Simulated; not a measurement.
# Simulated STM of Ag(110)-(1x2)-As, longbridge site, part 2 of 3

Aim: Tersoff-Hamann images and vacuum spectra of Ag(110)-(1x2)-As, longbridge site.

Plane-wave DFT, PBE, built-in PAW (the session's first sound run).

So far. Step 2 (Relaxing the slab): The work function of the upper face is 4.67 eV.

## (3) Images and spectra

This step: plane-wave DFT, PBE, built-in PAW; Tersoff-Hamann images.

In the Tersoff-Hamann model the current follows the density of the states between the Fermi level and the bias, at the tip's place. That density is a faint tail, so the mesh is dense, empty bands are added and converged tightly, and narrow windows give the spectrum.

The input, input.yaml:

```yaml
crystal:
  lattice:
    - [8.18, 0.0, 0.0]
    - [0.0, 2.8920667351, 0.0]
    - [0.0, 0.0, 24.5352356944]
  atoms:
    - { symbol: Ag, position: [0.0, 0.0, 0.3464405277] }
    - { symbol: Ag, position: [0.5, 0.0, 0.3464405277] }
    - { symbol: Ag, position: [0.25, 0.5, 0.405377535] }
    - { symbol: Ag, position: [0.75, 0.5, 0.405377535] }
    - { symbol: Ag, position: [0.0078942357, 0.0, 0.4669436413] }
    - { symbol: Ag, position: [0.4921057643, 0.0, 0.4669436413] }
    - { symbol: Ag, position: [0.25, 0.5, 0.5339572506] }
    - { symbol: Ag, position: [0.75, 0.5, 0.5226650416] }
    - { symbol: Ag, position: [-0.02862068, 0.0, 0.5884309148] }
    - { symbol: Ag, position: [0.52862068, 0.0, 0.5884309148] }
    - { symbol: As, position: [0.25, 0.0, 0.6384681486] }
kpoints:
  mp_grid: { grid: [8, 20, 1] }
hamiltonian:
  xc: pbe
scf:
  occupations: { method: fermi_dirac, width: 0.05 }
  convergence: { dr2_threshold: 1.0e-09 }
  n_extra_bands: 23
efield:
  axis: 3
  dipole_correction: true
  ramp_position: 0.97
  ramp_width: 0.06
output:
  band_densities:
    - { e_range: [-0.2, 0] }
    - { e_range: [-0.7, 0] }
    - { e_range: [-1.5, 0] }
    - { e_range: [0, 0.2] }
    - { e_range: [0, 0.7] }
    - { e_range: [0, 1.5] }
    - { e_range: [-2.0, -1.8] }
    - { e_range: [-1.8, -1.6] }
    - { e_range: [-1.6, -1.4] }
    - { e_range: [-1.4, -1.2] }
    - { e_range: [-1.2, -1.0] }
    - { e_range: [-1.0, -0.8] }
    - { e_range: [-0.8, -0.6] }
    - { e_range: [-0.6, -0.4] }
    - { e_range: [-0.4, -0.2] }
    - { e_range: [0.2, 0.4] }
    - { e_range: [0.4, 0.6] }
    - { e_range: [0.6, 0.8] }
    - { e_range: [0.8, 1.0] }
    - { e_range: [1.0, 1.2] }
    - { e_range: [1.2, 1.4] }
    - { e_range: [1.4, 1.6] }
    - { e_range: [1.6, 1.8] }
    - { e_range: [1.8, 2.0] }
  band_residual_tolerance: 0.0001
  dos: { projected: true, e_range: [-5, 4] }
  write_potential: true
  write_density: true
  volumetric_format: npy
```

The run is started by

```console
dft run input.yaml --threads 4 --pin off --max-ram 6144MiB --backend cpu --events-out ev --progress --plain --runs-dir out
```

Numbers of over 12 decimals in the logs are rounded to 6 here.

What it wrote:

```text
[...]
Crystal: 11 atoms, lattice volume = 580.433 Å³
Basis set: ecut = 420 eV, 11339 PW (Γ)
Bands: 126, of which v1, the nominal top of the filled ones, is band 103 counted from 1 (102 counted from 0)
Symmetry: 4 space group operations
[...]
k-points: 55 of 160
[...]
SCF iter   1: F=—  HF=-80759.127374 eV  |F-HF|=—  |Δ(HF+E_count)|=         —  Δρ=1.40e-3  dr2=2.68e-2  ethr=1.77e-3  p=-0.071 e·Å  D=-2.23e-2 V/Å  ΔV_dip=0.55 eV  dr2_dipole=3.45e-6  V_vac-E_F(+/−)=4.59/4.04 eV  ⟨swp⟩=7.1  Hψ=28291  notcnv=0  defer=456
[...]
SCF iter   9: F=-80759.137303 eV  HF=-80759.137303 eV  |F-HF|=1.51e-9  |Δ(HF+E_count)|=   4.79e-9  Δρ=4.37e-7  dr2=7.98e-10  ethr=1.00e-12  p=-0.071 e·Å  D=-2.21e-2 V/Å  ΔV_dip=0.54 eV  dr2_dipole=6.23e-13  V_vac-E_F(+/−)=4.67/4.13 eV  ⟨swp⟩=20.9  Hψ=40976  notcnv=0
SCF 1 converged in 9 iterations: F = -80759.137303 eV  dr2 = 7.98e-10
[...]
SCF converged after 9 iterations
Free energy (F): -80759.137303 eV
[...]
Internal energy: -80759.106809 eV  (E = F + TS)
E sigma→0 (E₀):  -80759.122056 eV
Entropy (-TS):   -0.030494 eV (-2.772 meV/atom)
Fermi energy:    2.543650 eV
Dipole field:    D = -0.022104 V/Å  (p = -0.070902 e·Å, saw-weighted, corrected)
Work function:   Φ+ = 4.6689 eV   Φ− = 4.1265 eV
[...]
--- Band table (eV; the first three rows and the last of 55) ---
  k-point 0: bands = [... 99 lower, -0.2045, -0.0324, 0.6016, 0.9620, 1.4978, 2.1421, 3.1729, 3.8371, ... 19 higher]
  k-point 1: bands = [... 99 lower, -0.1084, 0.1152, 0.6889, 1.0119, 1.5933, 2.2558, 3.2270, 3.8971, ... 19 higher]
  k-point 2: bands = [... 99 lower, 0.0805, 0.3810, 0.8920, 1.1697, 1.8430, 2.5575, 3.3858, 4.0723, ... 19 higher]
  k-point 54: bands = [... 99 lower, 2.6584, 2.7734, 2.8297, 3.4079, 3.9213, 4.1720, 4.5308, 5.3533, ... 19 higher]
--- Band densities, each state counted as filled ---
  window                                       electrons  max residual (eV)  cut levels
  e_range: [-0.2, 0]                            0.550000             4.1e-6           0
  e_range: [-0.7, 0]                            2.150000             4.1e-6           0
  e_range: [-1.5, 0]                            5.350000             4.1e-6           0
  e_range: [0, 0.2]                             0.950000             1.4e-5           0
  e_range: [0, 0.7]                             2.650000             5.0e-5           0
  e_range: [0, 1.5]                             5.800000             5.0e-5           0
  e_range: [-2, -1.8]                           0.662500             2.5e-6           0
  e_range: [-1.8, -1.6]                         0.375000             2.2e-6           0
  e_range: [-1.6, -1.4]                         0.925000             2.0e-6           0
  e_range: [-1.4, -1.2]                         0.525000             1.9e-6           0
  e_range: [-1.2, -1]                           0.962500             1.8e-6           0
  e_range: [-1, -0.8]                           0.762500             1.7e-6           0
  e_range: [-0.8, -0.6]                         0.725000             1.6e-6           0
  e_range: [-0.6, -0.4]                         0.550000             1.5e-6           0
  e_range: [-0.4, -0.2]                         0.775000             1.5e-6           0
  e_range: [0.2, 0.4]                           0.650000             1.5e-5           0
  e_range: [0.4, 0.6]                           0.487500             3.4e-5           0
  e_range: [0.6, 0.8]                           0.737500             5.0e-5           0
  e_range: [0.8, 1]                             0.837500             3.7e-5           0
  e_range: [1, 1.2]                             0.700000             4.6e-5           0
  e_range: [1.2, 1.4]                           1.075000             4.4e-5           0
  e_range: [1.4, 1.6]                           0.587500             4.8e-5           0
  e_range: [1.6, 1.8]                           0.637500             3.1e-5           0
  e_range: [1.8, 2]                             0.750000             1.7e-5           0
```

Wall time 2.4 min (4 threads of Arm Neoverse V2, shared host); peak memory 4.3 GiB; 9.6 min of CPU time.

The column dr2 measures how far the density is from self-consistency, as an energy; F and HF (Harris–Foulkes) agree once it is small.

Numbers from this step:

```yaml
energy_at_zero_smearing: -80759.1221 eV
work_function_lower_face: 4.127 eV
dipole_along_the_normal: -0.07090 e·Å
decay_constant_at_minus_0p2_v: 1.231 Å⁻¹
decay_constant_at_minus_0p7_v: 1.281 Å⁻¹
decay_constant_at_minus_1p5_v: 1.299 Å⁻¹
decay_constant_at_plus_0p2_v: 1.279 Å⁻¹
decay_constant_at_plus_0p7_v: 1.194 Å⁻¹
decay_constant_at_plus_1p5_v: 1.107 Å⁻¹
step_between_the_vacuum_levels: 0.5423 eV
```

Tip height over the top atom over a1 and a2. Constant current at the density 1.732e-06 e/Å^3, sample bias +0.2 V.

Ten even steps from '_' (2.83 Å) to '@' (4.37 Å):
```
**##%%%%@@@@@@@@@@@@@@@@%%%%##**++==--::..________..::--==++
**##%%%%@@@@@@@@@@@@@@@@%%%%##**++==--::..________..::--==++
**##%%%%@@@@@@@@@@@@@@@@%%%%##**++==--::..________..::--==++
**##%%%%@@@@@@@@@@@@@@@@%%%%##**++==--::..________..::--==++
**##%%%%@@@@@@@@@@@@@@@@%%%%##**++==--::..________..::--==++
**##%%%%@@@@@@@@@@@@@@@@%%%%##**++==--::..________..::--==++
**##%%%%@@@@@@@@@@@@@@@@%%%%##**++==--::..________..::--==++
**####%%@@@@@@@@@@@@@@@@%%####**++==--::..________..::--==++
**####%%%%@@@@@@@@@@@@%%%%####**++==--..____________..--==++
**####%%%%@@@@@@@@@@@@%%%%####**++==--..____________..--==++
**####%%%%@@@@@@@@@@@@%%%%####**++==--..____________..--==++
**####%%@@@@@@@@@@@@@@@@%%####**++==--::..________..::--==++
**##%%%%@@@@@@@@@@@@@@@@%%%%##**++==--::..________..::--==++
**##%%%%@@@@@@@@@@@@@@@@%%%%##**++==--::..________..::--==++
**##%%%%@@@@@@@@@@@@@@@@%%%%##**++==--::..________..::--==++
**##%%%%@@@@@@@@@@@@@@@@%%%%##**++==--::..________..::--==++
**##%%%%@@@@@@@@@@@@@@@@%%%%##**++==--::..________..::--==++
**##%%%%@@@@@@@@@@@@@@@@%%%%##**++==--::..________..::--==++
**##%%%%@@@@@@@@@@@@@@@@%%%%##**++==--::..________..::--==++
**##%%%%@@@@@@@@@@@@@@@@%%%%##**++==--::..________..::--==++
```
Columns: a1 from 0 to 0.967; rows upwards: a2 from 0 to 0.95.

Tip height over the top atom over a1 and a2. Constant current at the density 6.335e-06 e/Å^3, sample bias +0.7 V.

Ten even steps from '_' (3.17 Å) to '@' (4.37 Å):
```
**####%%@@@@@@@@@@@@@@@@%%####**++==::::..________..::::==++
**####%%@@@@@@@@@@@@@@@@%%####**++==::....________....::==++
**####%%@@@@@@@@@@@@@@@@%%####**++--::....________....::--++
++**##%%%%@@@@@@@@@@@@%%%%##**++==--::....________....::--==
++**##%%%%@@@@@@@@@@@@%%%%##**++==--::..____________..::--==
++**##%%%%@@@@@@@@@@@@%%%%##**++==--::..____________..::--==
++**##%%%%@@@@@@@@@@@@%%%%##**++==--::..____________..::--==
++**##%%%%@@@@@@@@@@@@%%%%##**++==--::..____________..::--==
++**##%%%%@@@@@@@@@@@@%%%%##**++==--::..____________..::--==
++**####%%%%@@@@@@@@%%%%####**++==--::..____________..::--==
++**##%%%%@@@@@@@@@@@@%%%%##**++==--::..____________..::--==
++**##%%%%@@@@@@@@@@@@%%%%##**++==--::..____________..::--==
++**##%%%%@@@@@@@@@@@@%%%%##**++==--::..____________..::--==
++**##%%%%@@@@@@@@@@@@%%%%##**++==--::..____________..::--==
++**##%%%%@@@@@@@@@@@@%%%%##**++==--::..____________..::--==
++**##%%%%@@@@@@@@@@@@%%%%##**++==--::....________....::--==
**####%%@@@@@@@@@@@@@@@@%%####**++--::....________....::--++
**####%%@@@@@@@@@@@@@@@@%%####**++==::....________....::==++
**####%%@@@@@@@@@@@@@@@@%%####**++==::::..________..::::==++
**####%%@@@@@@@@@@@@@@@@%%####**++==--::..________..::--==++
```
Columns: a1 from 0 to 0.967; rows upwards: a2 from 0 to 0.95.

Tip height over the top atom over a1 and a2. Constant current at the density 1.004e-06 e/Å^3, sample bias -0.2 V.

Ten even steps from '_' (3.21 Å) to '@' (4.32 Å):
```
**##%%%%@@@@@@@@@@@@@@@@%%%%##**++==--::..________..::--==++
**##%%%%@@@@@@@@@@@@@@@@%%%%##**++==--::..________..::--==++
**##%%%%@@@@@@@@@@@@@@@@%%%%##**++==--::..________..::--==++
**##%%%%@@@@@@@@@@@@@@@@%%%%##**++==--::..________..::--==++
**####%%@@@@@@@@@@@@@@@@%%####**++==--::..________..::--==++
**####%%@@@@@@@@@@@@@@@@%%####**++==--::..________..::--==++
**####%%%%@@@@@@@@@@@@%%%%####**++==--::..________..::--==++
**####%%%%@@@@@@@@@@@@%%%%####**++==::....________....::==++
****##%%%%@@@@@@@@@@@@%%%%##****++==::..____________..::==++
****##%%%%@@@@@@@@@@@@%%%%##****++--::..____________..::--++
****##%%%%@@@@@@@@@@@@%%%%##****++==::..____________..::==++
**####%%%%@@@@@@@@@@@@%%%%####**++==::....________....::==++
**####%%%%@@@@@@@@@@@@%%%%####**++==--::..________..::--==++
**####%%@@@@@@@@@@@@@@@@%%####**++==--::..________..::--==++
**####%%@@@@@@@@@@@@@@@@%%####**++==--::..________..::--==++
**##%%%%@@@@@@@@@@@@@@@@%%%%##**++==--::..________..::--==++
**##%%%%@@@@@@@@@@@@@@@@%%%%##**++==--::..________..::--==++
**##%%%%@@@@@@@@@@@@@@@@%%%%##**++==--::..________..::--==++
**##%%%%@@@@@@@@@@@@@@@@%%%%##**++==--::..________..::--==++
**##%%%%@@@@@@@@@@@@@@@@%%%%##**++==--::..________..::--==++
```
Columns: a1 from 0 to 0.967; rows upwards: a2 from 0 to 0.95.

Tip height over the top atom over a1 and a2. Constant current at the density 8.949e-06 e/Å^3, sample bias -1.5 V.

Ten even steps from '_' (3.16 Å) to '@' (4.35 Å):
```
**####%%@@@@@@@@@@@@@@@@%%####**++==::....________....::==++
**####%%@@@@@@@@@@@@@@@@%%####**++==::....________....::==++
**####%%@@@@@@@@@@@@@@@@%%####**++==::....________....::==++
****##%%@@@@@@@@@@@@@@@@%%##****++--::....________....::--++
++**##%%%%@@@@@@@@@@@@%%%%##**++==--::..____________..::--==
++**##%%%%@@@@@@@@@@@@%%%%##**++==--::..____________..::--==
++**##%%%%@@@@@@@@@@@@%%%%##**++==--::..____________..::--==
++**##%%%%@@@@@@@@@@@@%%%%##**++==--::..____________..::--==
++**##%%%%@@@@@@@@@@@@%%%%##**++==--::..____________..::--==
++**##%%%%@@@@@@@@@@@@%%%%##**++==--::..____________..::--==
++**##%%%%@@@@@@@@@@@@%%%%##**++==--::..____________..::--==
++**##%%%%@@@@@@@@@@@@%%%%##**++==--::..____________..::--==
++**##%%%%@@@@@@@@@@@@%%%%##**++==--::..____________..::--==
++**##%%%%@@@@@@@@@@@@%%%%##**++==--::..____________..::--==
++**##%%%%@@@@@@@@@@@@%%%%##**++==--::..____________..::--==
****##%%@@@@@@@@@@@@@@@@%%##****++--::....________....::--++
**####%%@@@@@@@@@@@@@@@@%%####**++==::....________....::==++
**####%%@@@@@@@@@@@@@@@@%%####**++==::....________....::==++
**####%%@@@@@@@@@@@@@@@@%%####**++==::....________....::==++
**####%%@@@@@@@@@@@@@@@@%%####**++==::....________....::==++
```
Columns: a1 from 0 to 0.967; rows upwards: a2 from 0 to 0.95.

Density over a1 and a2. Constant height 4 Å over the top atom, sample bias +0.2 V.

Values in units of 1e-6 e/Å³, 12 rows by 16 columns, each cell a mean:
```
1.5 2.5 3.6 4.4 4.6 4.1 3.1 2.0 1.1 0.6 0.3 0.2 0.2 0.3 0.4 0.8
1.5 2.4 3.5 4.3 4.5 4.0 3.0 1.9 1.1 0.6 0.3 0.2 0.2 0.2 0.4 0.8
1.4 2.3 3.4 4.2 4.4 3.9 2.9 1.9 1.1 0.6 0.3 0.2 0.2 0.2 0.4 0.8
1.3 2.2 3.2 4.0 4.1 3.7 2.8 1.8 1.0 0.6 0.3 0.2 0.2 0.2 0.4 0.7
1.3 2.1 3.1 3.8 4.0 3.5 2.7 1.7 1.0 0.5 0.3 0.2 0.2 0.2 0.4 0.7
1.3 2.1 3.0 3.8 3.9 3.5 2.6 1.7 1.0 0.5 0.3 0.2 0.2 0.2 0.4 0.7
1.3 2.1 3.1 3.8 4.0 3.5 2.6 1.7 1.0 0.5 0.3 0.2 0.2 0.2 0.4 0.7
1.3 2.2 3.2 3.9 4.1 3.6 2.7 1.8 1.0 0.5 0.3 0.2 0.2 0.2 0.4 0.7
1.4 2.3 3.3 4.1 4.3 3.8 2.8 1.8 1.0 0.6 0.3 0.2 0.2 0.2 0.4 0.7
1.5 2.4 3.5 4.3 4.5 3.9 3.0 1.9 1.1 0.6 0.3 0.2 0.2 0.2 0.4 0.8
1.5 2.5 3.6 4.4 4.6 4.1 3.1 2.0 1.1 0.6 0.3 0.2 0.2 0.2 0.4 0.8
1.5 2.5 3.6 4.5 4.7 4.1 3.1 2.0 1.1 0.6 0.3 0.2 0.2 0.3 0.4 0.8
```
Columns: a1 from 0 to 0.967; rows upwards: a2 from 0 to 0.95.

Table of local density of states 4 A over the top atom by energy, zero at the Fermi level; values in e/(Å³ eV):

| energy (eV) | mean over the cell | over As (atom 11) | over Ag (atom 9) |
| --- | --- | --- | --- |
| -1.90 | 3.1e-6 | 7.7e-6 | 2.3e-6 |
| -1.70 | 2.7e-6 | 7.9e-6 | 1.6e-6 |
| -1.50 | 6.8e-6 | 1.9e-5 | 4.1e-6 |
| -1.30 | 4.5e-6 | 1.2e-5 | 3.2e-6 |
| -1.10 | 8.7e-6 | 2.3e-5 | 6.2e-6 |
| -0.90 | 3.7e-6 | 7.6e-6 | 3.2e-6 |
| -0.70 | 6.9e-6 | 1.9e-5 | 5.2e-6 |
| -0.50 | 4.5e-6 | 1.1e-5 | 4.0e-6 |
| -0.30 | 7.3e-6 | 2.2e-5 | 5.9e-6 |
| -0.10 | 5.0e-6 | 1.2e-5 | 4.4e-6 |
| 0.10 | 8.7e-6 | 2.4e-5 | 6.5e-6 |
| 0.30 | 6.3e-6 | 1.5e-5 | 6.1e-6 |
| 0.50 | 6.5e-6 | 1.3e-5 | 6.1e-6 |
| 0.70 | 1.5e-5 | 4.4e-5 | 1.0e-5 |
| 0.90 | 1.8e-5 | 4.5e-5 | 1.3e-5 |
| 1.10 | 1.1e-5 | 2.9e-5 | 7.4e-6 |
| 1.30 | 1.9e-5 | 3.9e-5 | 1.6e-5 |
| 1.50 | 2.0e-5 | 3.7e-5 | 1.8e-5 |
| 1.70 | 1.7e-5 | 3.8e-5 | 1.5e-5 |
| 1.90 | 2.3e-5 | 4.5e-5 | 2.4e-5 |

States from 0 to 0.7 eV. The planar mean of the window's density by height over the top atom:

| height over the top atom (Å) | planar mean of the window's density (e/Å³) |
| --- | --- |
| 1.50 | 0.00236 |
| 1.75 | 0.00133 |
| 2.00 | 7.4e-4 |
| 2.25 | 4.1e-4 |
| 2.50 | 2.3e-4 |
| 2.75 | 1.3e-4 |
| 3.00 | 6.9e-5 |
| 3.25 | 3.8e-5 |
| 3.50 | 2.1e-5 |
| 3.75 | 1.2e-5 |
| 4.00 | 6.3e-6 |
| 4.25 | 3.5e-6 |
| 4.50 | 1.9e-6 |
| 4.75 | 1.1e-6 |
| 5.00 | 5.9e-7 |
| 5.25 | 3.2e-7 |
| 5.50 | 1.8e-7 |
| 5.75 | 1.0e-7 |
| 6.00 | 5.6e-8 |
| 6.25 | 3.1e-8 |
| 6.50 | 1.8e-8 |
| 6.75 | 1.0e-8 |
| 7.00 | 5.8e-9 |

(Continued in part 3 of 3.)

[Logs are printed without paths, hosts, clocks, repeated set-up lines and the standing remarks that a program may print on its own settings, such as how far it seeks lower states.]

[Hosts, paths, dates, database ids (printed as entryN), source tags and the programs' standing remarks are cut or masked in the printed files.]
